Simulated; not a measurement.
# Magnetoresistance across the layers: Cu(100) / 4 Ni(100) / 1 Cu(100) / 4 Ni(100) / Cu(100), part 2 of 2

How do magnetoresistance and coupling change with the spacer in Cu(100) / 4 Ni(100) / 1 Cu(100) / 4 Ni(100) / Cu(100)?

unnamed code; plane-wave DFT, PBE, PAW files, collinear spin; ballistic transport by layer matching (Landauer), zero bias; PAW set soft_1.

So far, magnetoresistance (%): step 4 (magnetoresistance, 1-layer spacer) 16.5.

**7. Antiparallel, 2-layer spacer, spacer layers 2, alignment antiparallel**

The input, input.yaml:

```yaml
crystal:
  lattice:
    - [2.5561627297, 0.0, 0.0]
    - [0.0, 2.5561627297, 0.0]
    - [0.0, 0.0, 35.0853145814]
  atoms:
    - { symbol: Cu, position: [0.0, 0.0, 0.0257583553] }
    - { symbol: Cu, position: [0.5, 0.5, 0.077275066] }
    - { symbol: Cu, position: [0.0, 0.0, 0.1287917767] }
    - { symbol: Cu, position: [0.5, 0.5, 0.1803084873] }
    - { symbol: Cu, position: [0.0, 0.0, 0.231825198] }
    - { symbol: Ni, position: [0.5, 0.5, 0.2814460203], spin: 1.0 }
    - { symbol: Ni, position: [0.0, 0.0, 0.3291709543], spin: 1.0 }
    - { symbol: Ni, position: [0.5, 0.5, 0.3768958883], spin: 1.0 }
    - { symbol: Ni, position: [0.0, 0.0, 0.4246208223], spin: 1.0 }
    - { symbol: Cu, position: [0.5, 0.5, 0.4742416447] }
    - { symbol: Cu, position: [0.0, 0.0, 0.5257583553] }
    - { symbol: Ni, position: [0.5, 0.5, 0.5753791777], spin: -1.0 }
    - { symbol: Ni, position: [0.0, 0.0, 0.6231041117], spin: -1.0 }
    - { symbol: Ni, position: [0.5, 0.5, 0.6708290457], spin: -1.0 }
    - { symbol: Ni, position: [0.0, 0.0, 0.7185539797], spin: -1.0 }
    - { symbol: Cu, position: [0.5, 0.5, 0.768174802] }
    - { symbol: Cu, position: [0.0, 0.0, 0.8196915127] }
    - { symbol: Cu, position: [0.5, 0.5, 0.8712082233] }
    - { symbol: Cu, position: [0.0, 0.0, 0.922724934] }
    - { symbol: Cu, position: [0.5, 0.5, 0.9742416447] }
magnetization:
  spin_polarized: true
kpoints:
  mp_grid: { grid: [16, 16, 1] }
hamiltonian:
  xc: pbe
  pseudopotentials: { kind: paw, paw: { folder: soft_1 } }
scf:
  occupations: { method: fermi_dirac, width: 0.05 }
output:
  transmission:
    leads: [[0, 1]]
    kmesh: [24, 24]
    e_range: [-0.27, 0.27]
    de: 0.036
  write_potential: true
  write_density: true
  volumetric_format: npy
```

The run is started by

```console
dft run input.yaml --threads 8 --pin off --max-ram 15360MiB --backend cpu --events-out ev --progress --plain --runs-dir out
```

It took 5.4 min on 8 threads of Intel Xeon Platinum 8375C at 2.90GHz (Ice Lake), shared host; peak memory 4.6 GiB.

This step gave:

| Property | Result |
| --- | --- |
| free energy | -126219.8707 eV |
| energy at zero smearing | -126219.8046 eV |
| absolute magnetization | 4.962 μB |
| step of the lead's potential | 4.4 meV |
| lead conductance per cell | 0.9131 G₀ |
| conductance of the junction | 6.59e14 S/m² |
| junction conductance per cell | 0.5561 G₀ |
| estimated errors of the junction's conductance | 0.1, 0, 6.9, 2.9, 0 % (energy step, band edges, k-mesh, leads' steps, distance from neutral) |
| area resistance that the stack adds (contact term taken off, spin by spin) | 0.5930 fΩ m² |

Per spin. Table of transmission, zone mean, T up = T down by energy, zero at the Fermi level:

```
energy (eV)  transmission, zone mean, T up = T down
     -0.270                                   0.427
     -0.234                                   0.444
     -0.198                                   0.461
     -0.162                                   0.474
     -0.126                                   0.541
     -0.090                                   0.540
     -0.054                                   0.552
     -0.018                                   0.546
      0.018                                   0.570
      0.054                                   0.552
      0.090                                   0.540
      0.126                                   0.568
      0.162                                   0.606
      0.198                                   0.617
      0.234                                   0.594
      0.270                                   0.684
```

The conductance of the junction is 6.6e14 S/m², 13 % under the 7.6e14 S/m² of the last finished run.

**8. Magnetoresistance, 2-layer spacer**

This step: plane-wave DFT, PBE, PAW files, collinear spin; ballistic transport by layer matching (Landauer), zero bias; (parallel - antiparallel) / antiparallel conductance; PAW set soft_1.

This step gave:

```yaml
parallel: 7.59e14
antiparallel: 6.59e14
magnetoresistance: 15.16 %
```

Parallel films pass 0.759 and antiparallel ones 0.659×10¹⁵ S/m², a magnetoresistance of 15 %: one spin passes both films easily only when they are parallel.

**9. Coupling energy, 2-layer spacer**

This step: plane-wave DFT, PBE, PAW files, collinear spin; ballistic transport by layer matching (Landauer), zero bias; (E parallel - E antiparallel) / 2A, printed in mJ/m^2; PAW set soft_1.

This step gave:

* E parallel less E antiparallel: 0.002214 eV
* coupling of the two films: 2.715 mJ/m²

The antiparallel state lies lower, by 2.2 meV per cell.

**10. Parallel, 3-layer spacer, spacer layers 3**

The spacer grows to 3 layers, parallel moments first.

This step: plane-wave DFT, PBE, PAW files, collinear spin; ballistic transport by layer matching (Landauer), zero bias; PAW set soft_1.

System of this step: Cu(100) / 4 Ni(100) / 3 Cu(100) / 4 Ni(100) / Cu(100). The cell holds 22 atoms: 14 Cu and 8 Ni. Its edges and angles: a = 2.556 Å, b = 2.556 Å, c = 38.700 Å, α = 90.0°, β = 90.0°, γ = 90.0°. It derives from Cu and Ni. Regions: lead, 11 atoms (11 Cu); films, 11 atoms (8 Ni and 3 Cu). The structure is stacked along c, and the current runs across the ab planes.

input.yaml, the sections that differ from step 7:

```yaml
crystal:
  lattice:
    - [2.5561627297, 0.0, 0.0]
    - [0.0, 2.5561627297, 0.0]
    - [0.0, 0.0, 38.7002745814]
  atoms:
    - { symbol: Cu, position: [0.0, 0.0, 0.0233522891] }
    - { symbol: Cu, position: [0.5, 0.5, 0.0700568673] }
    - { symbol: Cu, position: [0.0, 0.0, 0.1167614455] }
    - { symbol: Cu, position: [0.5, 0.5, 0.1634660237] }
    - { symbol: Cu, position: [0.0, 0.0, 0.2101706018] }
    - { symbol: Ni, position: [0.5, 0.5, 0.255156385], spin: 1.0 }
    - { symbol: Ni, position: [0.0, 0.0, 0.2984233732], spin: 1.0 }
    - { symbol: Ni, position: [0.5, 0.5, 0.3416903614], spin: 1.0 }
    - { symbol: Ni, position: [0.0, 0.0, 0.3849573495], spin: 1.0 }
    - { symbol: Cu, position: [0.5, 0.5, 0.4299431327] }
    - { symbol: Cu, position: [0.0, 0.0, 0.4766477109] }
    - { symbol: Cu, position: [0.5, 0.5, 0.5233522891] }
    - { symbol: Ni, position: [0.0, 0.0, 0.5683380723], spin: 1.0 }
    - { symbol: Ni, position: [0.5, 0.5, 0.6116050604], spin: 1.0 }
    - { symbol: Ni, position: [0.0, 0.0, 0.6548720486], spin: 1.0 }
    - { symbol: Ni, position: [0.5, 0.5, 0.6981390368], spin: 1.0 }
    - { symbol: Cu, position: [0.0, 0.0, 0.74312482] }
    - { symbol: Cu, position: [0.5, 0.5, 0.7898293982] }
    - { symbol: Cu, position: [0.0, 0.0, 0.8365339763] }
    - { symbol: Cu, position: [0.5, 0.5, 0.8832385545] }
    - { symbol: Cu, position: [0.0, 0.0, 0.9299431327] }
    - { symbol: Cu, position: [0.5, 0.5, 0.9766477109] }
# magnetization, kpoints, hamiltonian, scf, output: as in step 7
```

Elapsed: 3.9 min, on 8 threads; peak memory 5.4 GiB.

Numbers from this step:

```yaml
free_energy: -139470.2409 eV
energy_at_zero_smearing: -139470.1716 eV
fermi_energy: 16.80 eV
magnetization: 4.244 μB
absolute_magnetization: 5.033 μB
step_of_the_lead_s_potential: 1.2 meV
estimated_errors_of_the_lead_s_conductance: 0, 4.6, 0.2 % (band edges, k-mesh, distance from neutral)
lead_conductance_per_cell: 0.9122 G₀
conductance_of_the_junction: 7.68e14 S/m²
junction_conductance_per_cell: 0.6477 G₀
estimated_errors_of_the_junction_s_conductance: 0, 0, 4.4, 0.4, 0.1 % (energy step, band edges, k-mesh, leads' steps, distance from neutral)
area_resistance_that_the_stack_adds_contact_term_taken_off_spin_by_spin: 0.2900 fΩ m²
```

Per spin. The transmission, zone mean by energy, zero at the Fermi level:

```
energy (eV)   T up  T down
     -0.270  0.682   0.410
     -0.234  0.697   0.424
     -0.198  0.698   0.465
     -0.162  0.700   0.483
     -0.126  0.733   0.539
     -0.090  0.736   0.535
     -0.054  0.750   0.548
     -0.018  0.757   0.538
      0.018  0.762   0.538
      0.054  0.766   0.520
      0.090  0.769   0.495
      0.126  0.773   0.547
      0.162  0.783   0.535
      0.198  0.780   0.572
      0.234  0.788   0.582
      0.270  0.793   0.656
```

The conductance of the junction is 7.7e14 S/m², 16 % over the 6.6e14 S/m² of the last finished run.

**11. Antiparallel, 3-layer spacer, spacer layers 3, alignment antiparallel**

Edit input.yaml of step 10 so:

```diff
@@ -18,6 +18,6 @@
     - { symbol: Cu, position: [0.5, 0.5, 0.5233522891] }
-    - { symbol: Ni, position: [0.0, 0.0, 0.5683380723], spin: 1.0 }
-    - { symbol: Ni, position: [0.5, 0.5, 0.6116050604], spin: 1.0 }
-    - { symbol: Ni, position: [0.0, 0.0, 0.6548720486], spin: 1.0 }
-    - { symbol: Ni, position: [0.5, 0.5, 0.6981390368], spin: 1.0 }
+    - { symbol: Ni, position: [0.0, 0.0, 0.5683380723], spin: -1.0 }
+    - { symbol: Ni, position: [0.5, 0.5, 0.6116050604], spin: -1.0 }
+    - { symbol: Ni, position: [0.0, 0.0, 0.6548720486], spin: -1.0 }
+    - { symbol: Ni, position: [0.5, 0.5, 0.6981390368], spin: -1.0 }
     - { symbol: Cu, position: [0.0, 0.0, 0.74312482] }
```

Run time: 6.5 min. Hardware: 8 threads; peak memory 5.4 GiB; 46 min of CPU time.

Numbers from this step:

```yaml
free_energy: -139470.2390 eV
energy_at_zero_smearing: -139470.1688 eV
absolute_magnetization: 4.995 μB
step_of_the_lead_s_potential: 1.4 meV
lead_conductance_per_cell: 0.9119 G₀
conductance_of_the_junction: 6.62e14 S/m²
junction_conductance_per_cell: 0.5583 G₀
estimated_errors_of_the_junction_s_conductance: 0.1, 0, 6.7, 0.8, 0.1 % (energy step, band edges, k-mesh, leads' steps, distance from neutral)
area_resistance_that_the_stack_adds_contact_term_taken_off_spin_by_spin: 0.5857 fΩ m²
```

Per spin. The transmission, zone mean, T up = T down by energy, zero at the Fermi level:

```
energy (eV)  transmission, zone mean, T up = T down
     -0.270                                   0.440
     -0.234                                   0.443
     -0.198                                   0.454
     -0.162                                   0.484
     -0.126                                   0.549
     -0.090                                   0.542
     -0.054                                   0.553
     -0.018                                   0.547
      0.018                                   0.575
      0.054                                   0.554
      0.090                                   0.544
      0.126                                   0.572
      0.162                                   0.608
      0.198                                   0.616
      0.234                                   0.598
      0.270                                   0.682
```

The conductance of the junction is 6.6e14 S/m², 14 % under the 7.7e14 S/m² of the last finished run.

**12. The ladder**

Times are for 8 threads of Intel Xeon Platinum 8375C at 2.90GHz (Ice Lake), shared host. The series side by side:

```
no.  spacer layers     alignment  conductance of the junction (S/m²)  magnetization (μB)     time  memory (GiB)
  1              1      parallel                             7.74e14               4.362  3.7 min           4.5
  2              1  antiparallel                             6.65e14            -5.74e-7  5.8 min           4.6
  3              2      parallel                             7.59e14               4.218  3.7 min           4.5
  4              2  antiparallel                             6.59e14             1.02e-6  5.4 min           4.6
  5              3      parallel                             7.68e14               4.244  3.9 min           5.4
  6              3  antiparallel                             6.62e14             3.49e-6  6.5 min           5.4
```

**13. Magnetoresistance, 3-layer spacer**

This step: plane-wave DFT, PBE, PAW files, collinear spin; ballistic transport by layer matching (Landauer), zero bias; (parallel - antiparallel) / antiparallel conductance; PAW set soft_1.

Numbers from this step:

| Quantity | Value |
| --- | --- |
| parallel | 7.68e14 |
| antiparallel | 6.62e14 |
| magnetoresistance | 16.02 % |

Parallel films pass 0.768 and antiparallel ones 0.662×10¹⁵ S/m², a magnetoresistance of 16 %: one spin passes both films easily only when they are parallel.

**14. Coupling energy, 3-layer spacer**

This step: plane-wave DFT, PBE, PAW files, collinear spin; ballistic transport by layer matching (Landauer), zero bias; (E parallel - E antiparallel) / 2A, printed in mJ/m^2; PAW set soft_1.

Numbers from this step:

```
E parallel less E antiparallel : -0.002745 eV
coupling of the two films      : -3.365 mJ/m²
```

The parallel state lies lower, by 2.7 meV per cell.

**15. Magnetoresistance against the spacer**

This step: plane-wave DFT, PBE, PAW files, collinear spin; ballistic transport by layer matching (Landauer), zero bias; against the spacer's thickness; PAW set soft_1.

The magnetoresistance by spacer:

```
spacer (layers)  magnetoresistance (%)
          1.000                   16.5
          2.000                   15.2
          3.000                   16.0
```

**16. Coupling against the spacer**

Table of coupling of the two films by spacer:

```
spacer (layers)  coupling of the two films (mJ/m²)
          1.000                              0.716
          2.000                               2.71
          3.000                              -3.36
```

**17. Results**

```yaml
magnetoresistance_1_spacer_layers: 16.5 %
magnetoresistance_2_spacer_layers: 15.2 %
magnetoresistance_3_spacer_layers: 16.0 %
e_parallel_less_e_antiparallel_1_spacer_layers: 0.584 meV
e_parallel_less_e_antiparallel_2_spacer_layers: 2.21 meV
e_parallel_less_e_antiparallel_3_spacer_layers: -2.74 meV
```

What this shows: The ballistic magnetoresistance lies between 15 and 17 % over these spacers. The energy difference changes sign 1 time along the series. Oscillations are known from such multilayers, but so few spacers, one k-point along the stack and the coupling across the lead don't show one. The cell repeats, so the films also couple across the lead, and with one k-point along the stack and this mesh differences under about 1 meV aren't converged. Interfaces are ideal and not relaxed. One magnetic start was tried for each arrangement, and the two spins conduct in parallel without mixing. Ni(100) is stretched by 2.6 % in plane to fit Cu(100), at its own atomic volume.

[Logs are printed without paths, hosts, clocks, repeated set-up lines and the standing remarks that a program may print on its own settings, such as how far it seeks lower states.]

[Hosts, paths, dates, database ids (printed as entryN), source tags and the programs' standing remarks are cut or masked in the printed files.]
